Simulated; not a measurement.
# Interface layers in Ag/MgO/Ti, part 4 of 7

What does a monolayer at the interface do to tunnelling in Ag/MgO/Ti? The lower electrode is Ag fcc(111), the upper one Ti hcp(0001); the barrier is MgO rock salt(111) (O and Mg faces). In the first transport cell, after relaxation, the nearest pair of electrode and barrier is Ag–O at 2.09 Å, along the normal, at the lower face and Ti–Mg at 3.23 Å, at a slant, at the upper one. Added layers are forced onto the same net, whatever their own spacing. All share a net of side 2.97 Å, which strains the lower electrode by +1.2 %, the upper one by +1.4 % and the barrier by -1.2 %, against typed lattice constants near PBE's. The first steps treat the bulk electrodes alone.

PBE DFT, plane waves, PAW files (the session's first sound run).

So far, transmission at the Fermi level (a spin, zone mean): step 5 (the open system: T(E), inserted clean, atomic planes in the barrier 6) 1.9e-4; step 6 (conductance on a fine mesh, inserted clean, atomic planes in the barrier 6) 2.4e-4.

## (7) Relaxing the interfaces, 16 atoms, spin none, start network

This step: PBE DFT, plane waves, PAW files.

System of this step: Ag/2 monolayer of Ta/MgO/Ti. The cell holds 16 atoms: 4 Ag, 2 Ta, 3 O, 3 Mg and 4 Ti. Cell: a = 2.970 Å, b = 2.970 Å, c = 46.314 Å, α = 90.0°, β = 90.0°, γ = 120.0°. Vacuum lies along c.

The new interface needs a relaxation of its own, since bond lengths at the faces set the dipole and the overlap. A short slab in vacuum serves: only the barrier and the layers next to it are taken over, and later cells can add or drop layers in the barrier's middle. The dipole correction removes the field that unlike faces would set up across the vacuum.

File input.yaml:

```yaml
crystal:
  lattice:
    - [2.97, 0.0, 0.0]
    - [-1.485, 2.5720954492, 0.0]
    - [0.0, 0.0, 46.3143409503]
  atoms:
    - { symbol: Ag, position: [0.0, 0.0, 0.1727326749] }
    - { symbol: Ag, position: [0.33333333, 0.66666667, 0.2240280126] }
    - { symbol: Ag, position: [0.66666667, 0.33333333, 0.2753233502] }
    - { symbol: Ag, position: [0.0, 0.0, 0.3266186879] }
    - { symbol: Ta, position: [0.33333333, 0.66666667, 0.3849547377] }
    - { symbol: Ta, position: [0.66666667, 0.33333333, 0.4378109362] }
    - { symbol: O, position: [0.66666667, 0.33333333, 0.4898466545] }
    - { symbol: Mg, position: [0.0, 0.0, 0.5165539255] }
    - { symbol: O, position: [0.33333333, 0.66666667, 0.5432611964] }
    - { symbol: Mg, position: [0.66666667, 0.33333333, 0.5699684673] }
    - { symbol: O, position: [0.0, 0.0, 0.5966757382] }
    - { symbol: Mg, position: [0.33333333, 0.66666667, 0.6233830092] }
    - { symbol: Ti, position: [0.66666667, 0.33333333, 0.6781052174] }
    - { symbol: Ti, position: [0.0, 0.0, 0.72782592] }
    - { symbol: Ti, position: [0.66666667, 0.33333333, 0.7775466225] }
    - { symbol: Ti, position: [0.0, 0.0, 0.8272673251] }
kpoints:
  mp_grid: { grid: [12, 12, 1] }
scf:
  occupations: { method: fermi_dirac, width: 0.1 }
  max_iter: 150
hamiltonian:
  xc: pbe
efield:
  axis: 3
  dipole_correction: true
relax:
  f_tol: 0.04
  max_steps: 60
output:
  forces: true
```

On the command line:

```console
dft run input.yaml --threads 4 --pin off --max-ram 12288MiB --backend cpu --events-out ev --progress --plain --runs-dir out
```

Numbers of over 12 decimals in the logs are rounded to 6 here.

The program printed:

```text
[...]
Crystal: 16 atoms, lattice volume = 353.801 Å³
Basis set: ecut = 420 eV, 6755 PW (Γ), exchange–correlation on 40×40×640 points (8 copies of the dense FFT grid, shifted against one another)
Bands: 119, of which v1, the nominal top of the filled ones, is band 99 counted from 1 (98 counted from 0)
Symmetry: 6 space group operations
[...]
k-points: 19 of 144 (time reversal used)
[...]
SCF iter   1: F=—  HF=-67702.734445 eV  |F-HF|=—  |Δ(HF+E_count)|=         —  Δρ=1.27e-2  dr2=5.25e1  ethr=1.77e-3  p=-0.009 e·Å  D=-4.84e-3 V/Å  ΔV_dip=0.22 eV  dr2_dipole=5.69e1  V_vac-E_F(+/−)=4.26/4.02 eV  ⟨swp⟩=6.9  Hψ=8345  notcnv=0  defer=4
[...]
SCF iter   6: F=-67702.540951 eV  HF=-67702.540967 eV  |F-HF|=1.54e-5  |Δ(HF+E_count)|=   4.79e-5  Δρ=8.26e-5  dr2=3.12e-5  ethr=2.02e-8  p=-0.001 e·Å  D=-6.17e-4 V/Å  ΔV_dip=0.03 eV  dr2_dipole=2.13e-6  V_vac-E_F(+/−)=4.38/4.35 eV  ⟨swp⟩=3.8  Hψ=9459  notcnv=0
[...]
SCF 1 converged in 6 iterations: F = -67702.540951 eV  dr2 = 3.12e-5
[...]
relax step   1: F+E_penalty+E_count = -67702.54095125 eV  Δ(F+E_penalty+E_count) = +0.000e0 eV  max|allowed force component| = 4.432e0 eV/Å  Δτ_max = 0.0000 Å  (6 SCF iters, dr2 threshold 4.00e-5 eV, accepted)
[...]
SCF iter   1: F=—  HF=-67703.864383 eV  |F-HF|=—  |Δ(HF+E_count)|=         —  Δρ=9.12e-3  dr2=1.08e1  ethr=3.10e-3  p=-0.001 e·Å  D=-6.17e-4 V/Å  ΔV_dip=0.03 eV  dr2_dipole=5.22e0  V_vac-E_F(+/−)=4.34/4.31 eV  ⟨swp⟩=4.7  Hψ=5054  notcnv=0  defer=5
[...]
SCF iter   7: F=-67703.676334 eV  HF=-67703.676343 eV  |F-HF|=8.65e-6  |Δ(HF+E_count)|=   1.63e-5  Δρ=4.46e-5  dr2=9.54e-6  ethr=3.47e-8  p=-0.001 e·Å  D=-5.27e-4 V/Å  ΔV_dip=0.02 eV  dr2_dipole=4.90e-6  V_vac-E_F(+/−)=4.38/4.36 eV  ⟨swp⟩=4.0  Hψ=6820  notcnv=0
[...]
SCF 2 converged in 7 iterations: F = -67703.676334 eV  dr2 = 9.54e-6
relax step   2: F+E_penalty+E_count = -67703.67633417 eV  Δ(F+E_penalty+E_count) = -1.135e0 eV  max|allowed force component| = 2.866e0 eV/Å  Δτ_max = 0.1940 Å  (7 SCF iters, dr2 threshold 1.00e-4 eV, accepted)
SCF iter   1: F=—  HF=-67704.294359 eV  |F-HF|=—  |Δ(HF+E_count)|=         —  Δρ=1.19e-2  dr2=9.20e0  ethr=3.10e-3  p=-0.001 e·Å  D=-5.29e-4 V/Å  ΔV_dip=0.02 eV  dr2_dipole=4.15e0  V_vac-E_F(+/−)=4.34/4.32 eV  ⟨swp⟩=4.9  Hψ=5620  notcnv=0  defer=3
[...]
SCF iter   7: F=-67703.924870 eV  HF=-67703.924880 eV  |F-HF|=1.02e-5  |Δ(HF+E_count)|=   1.11e-5  Δρ=6.33e-5  dr2=1.91e-5  ethr=5.05e-8  p=0.000 e·Å  D=1.90e-4 V/Å  ΔV_dip=-0.01 eV  dr2_dipole=6.61e-7  V_vac-E_F(+/−)=4.35/4.36 eV  ⟨swp⟩=3.1  Hψ=8498  notcnv=0
[...]
SCF 3 converged in 7 iterations: F = -67703.924870 eV  dr2 = 1.91e-5
relax step   3: F+E_penalty+E_count = -67703.92486976 eV  Δ(F+E_penalty+E_count) = -2.485e-1 eV  max|allowed force component| = 3.643e0 eV/Å  Δτ_max = 0.1948 Å  (7 SCF iters, dr2 threshold 1.00e-4 eV, accepted)
[...]
relax step   4: F+E_penalty+E_count = -67704.25142003 eV  Δ(F+E_penalty+E_count) = -3.266e-1 eV  max|allowed force component| = 7.540e-1 eV/Å  Δτ_max = 0.2000 Å  (7 SCF iters, dr2 threshold 1.00e-4 eV, accepted)
[...]
relax step   5: F+E_penalty+E_count = -67704.31138690 eV  Δ(F+E_penalty+E_count) = -5.997e-2 eV  max|allowed force component| = 4.798e-1 eV/Å  Δτ_max = 0.1911 Å  (8 SCF iters, dr2 threshold 3.55e-5 eV, accepted)
[...]
relax step   6: F+E_penalty+E_count = -67704.33750599 eV  Δ(F+E_penalty+E_count) = -2.612e-2 eV  max|allowed force component| = 1.900e-1 eV/Å  Δτ_max = 0.1374 Å  (7 SCF iters, dr2 threshold 1.44e-5 eV, accepted)
[...]
relax step   7: F+E_penalty+E_count = -67704.34291594 eV  Δ(F+E_penalty+E_count) = -5.410e-3 eV  max|allowed force component| = 8.066e-2 eV/Å  Δτ_max = 0.0255 Å  (6 SCF iters, dr2 threshold 5.67e-6 eV, accepted)
[...]
relax step   8: F+E_penalty+E_count = -67704.34395618 eV  Δ(F+E_penalty+E_count) = -1.040e-3 eV  max|allowed force component| = 5.893e-2 eV/Å  Δτ_max = 0.0093 Å  (6 SCF iters, accepted)
SCF iter   1: F=—  HF=-67704.344209 eV  |F-HF|=—  |Δ(HF+E_count)|=         —  Δρ=7.01e-4  dr2=2.04e-2  ethr=7.79e-5  p=0.001 e·Å  D=2.89e-4 V/Å  ΔV_dip=-0.01 eV  dr2_dipole=4.49e-3  V_vac-E_F(+/−)=4.34/4.35 eV  ⟨swp⟩=2.3  Hψ=3298  notcnv=0  defer=17
[...]
SCF iter   7: F=-67704.344120 eV  HF=-67704.344120 eV  |F-HF|=1.49e-8  |Δ(HF+E_count)|=   4.25e-8  Δρ=2.53e-6  dr2=5.08e-8  ethr=5.05e-11  p=0.001 e·Å  D=2.72e-4 V/Å  ΔV_dip=-0.01 eV  dr2_dipole=2.76e-9  V_vac-E_F(+/−)=4.34/4.35 eV  ⟨swp⟩=5.0  Hψ=7788  notcnv=0
[...]
SCF 9 converged in 7 iterations: F = -67704.344120 eV  dr2 = 5.08e-8
relax step   9: F+E_penalty+E_count = -67704.34412011 eV  Δ(F+E_penalty+E_count) = -1.639e-4 eV  max|allowed force component| = 1.057e-2 eV/Å  Δτ_max = 0.0071 Å  (7 SCF iters, accepted)
SCF converged after 7 iterations
Free energy (F): -67704.344120 eV
[...]
Internal energy: -67704.020700 eV  (E = F + TS)
E sigma→0 (E₀):  -67704.182410 eV
Entropy (-TS):   -0.323421 eV (-20.214 meV/atom)
Fermi energy:    8.313425 eV
Dipole field:    D = 0.000219 V/Å  (p = 0.000428 e·Å, saw-weighted, corrected)
Work function:   Φ+ = 4.3367 eV   Φ− = 4.3471 eV
[...]
--- Forces (eV/Å), atoms counted from 1 ---
  atom   1  Ag    -0.00000000     0.00000000    -0.00064010
  atom   2  Ag     0.00000000    -0.00000000     0.00038550
  atom   3  Ag    -0.00000000    -0.00000000    -0.00019794
  atom   4  Ag     0.00000000    -0.00000000    -0.00085547
  atom   5  Ta     0.00000000    -0.00000000     0.00060122
  atom   6  Ta     0.00000000     0.00000000    -0.00578327
  atom   7  O      0.00000000    -0.00000000     0.00591548
  atom   8  Mg     0.00000000     0.00000000     0.01057350
  atom   9  O     -0.00000000    -0.00000000    -0.00329340
  atom  10  Mg     0.00000000     0.00000000    -0.00739044
  atom  11  O      0.00000000     0.00000000     0.00219615
  atom  12  Mg    -0.00000000     0.00000000    -0.00193641
  atom  13  Ti     0.00000000    -0.00000000     0.00349661
  atom  14  Ti     0.00000000     0.00000000    -0.00241832
  atom  15  Ti     0.00000000    -0.00000000    -0.00252169
  atom  16  Ti     0.00000000     0.00000000     0.00197019
  max |Σ_I F_I| component: 1.02e-4 eV/Å
--- Relaxed structure (9 steps of the walk, 9 accepted, 0 SCFs on fresh bases) ---
  F+E_penalty+E_count = -67704.34412011 eV   max|allowed force component| = 1.057e-2 eV/Å
  atoms:
    - { symbol: Ag, position: [1.6471570931109983e-17, -5.5511151179559156e-17, 0.183575] }
    - { symbol: Ag, position: [0.333333, 0.666667, 0.234265] }
    - { symbol: Ag, position: [0.666667, 0.333333, 0.285051] }
[...]
- { symbol: Ta, position: [0.333333, 0.666667, 0.388509] }
    - { symbol: Ta, position: [0.666667, 0.333333, 0.445028] }
    - { symbol: O, position: [0.666667, 0.333333, 0.486791] }
[...]
- { symbol: O, position: [0.333333, 0.666667, 0.538108] }
    - { symbol: Mg, position: [0.666667, 0.333333, 0.563656] }
    - { symbol: O, position: [-1.5869833993301832e-17, -5.5511151179559156e-17, 0.591341] }
    - { symbol: Mg, position: [0.333333, 0.666667, 0.617680] }
    - { symbol: Ti, position: [0.666667, 0.333333, 0.674390] }
[...]
- { symbol: Ti, position: [0.666667, 0.333333, 0.774095] }
[...]
```

Wall time 3 min (4 threads of Arm Neoverse V1, shared host); peak memory 1.5 GiB; 12 min of CPU time.

Step by step:

```
step  energy less that of the first step (eV)  largest force component (eV/Å)
   1                                   0.0000                          4.4321
   2                                  -1.1354                          2.8663
   3                                  -1.3839                          3.6427
   4                                  -1.7105                          0.7540
   5                                  -1.7704                          0.4798
   6                                  -1.7966                          0.1900
   7                                  -1.8020                          0.0807
   8                                  -1.8030                          0.0589
   9                                  -1.8032                          0.0106
```

The run keeps the 6 symmetry operations that it works with, so distortions that break them were not tested.

The atoms that moved most (Å):

```
atom     dx     dy      dz  length
 Ag1  0.000  0.000   0.502   0.502
 Ag2  0.000  0.000   0.474   0.474
 Ag3  0.000  0.000   0.451   0.451
 Ag4  0.000  0.000   0.449   0.449
 Ta6  0.000  0.000   0.334   0.334
Ti16  0.000  0.000  -0.314   0.314
Mg10  0.000  0.000  -0.292   0.292
 Mg8  0.000  0.000  -0.291   0.291
```

Final coordinates:

```cif
data_structure
_symmetry_space_group_name_H-M 'P 1'
_symmetry_Int_Tables_number 1
_cell_length_a 2.9700
_cell_length_b 2.9700
_cell_length_c 46.3143
_cell_angle_alpha 90.000
_cell_angle_beta 90.000
_cell_angle_gamma 120.000
_cell_volume 353.80
loop_
_atom_site_label
_atom_site_type_symbol
_atom_site_fract_x
_atom_site_fract_y
_atom_site_fract_z
_atom_site_occupancy
Ag1 Ag 0.00000 0.00000 0.18358 1
Ag2 Ag 0.33333 0.66667 0.23427 1
Ag3 Ag 0.66667 0.33333 0.28505 1
Ag4 Ag 0.00000 0.00000 0.33632 1
Ta5 Ta 0.33333 0.66667 0.38851 1
Ta6 Ta 0.66667 0.33333 0.44503 1
O7 O 0.66667 0.33333 0.48679 1
Mg8 Mg 0.00000 0.00000 0.51026 1
O9 O 0.33333 0.66667 0.53811 1
Mg10 Mg 0.66667 0.33333 0.56366 1
O11 O 0.00000 0.00000 0.59134 1
Mg12 Mg 0.33333 0.66667 0.61768 1
Ti13 Ti 0.66667 0.33333 0.67439 1
Ti14 Ti 0.00000 0.00000 0.72234 1
Ti15 Ti 0.66667 0.33333 0.77409 1
Ti16 Ti 0.00000 0.00000 0.82049 1
```

This step gave:

```yaml
free_energy: -67704.3441 eV
fermi_energy: 8.313 eV
```

The largest force component on a free atom ends at 0.011 eV/Å. At one or more of this run's solves the program warned of density in the dipole ramp over its bound, where dipole, forces and levels can be off.

[end of part 4 of 7]

[Logs are printed without paths, hosts, clocks, repeated set-up lines and the standing remarks that a program may print on its own settings, such as how far it seeks lower states.]

[Hosts, paths, dates, database ids (printed as entryN), source tags and the programs' standing remarks are cut or masked in the printed files.]
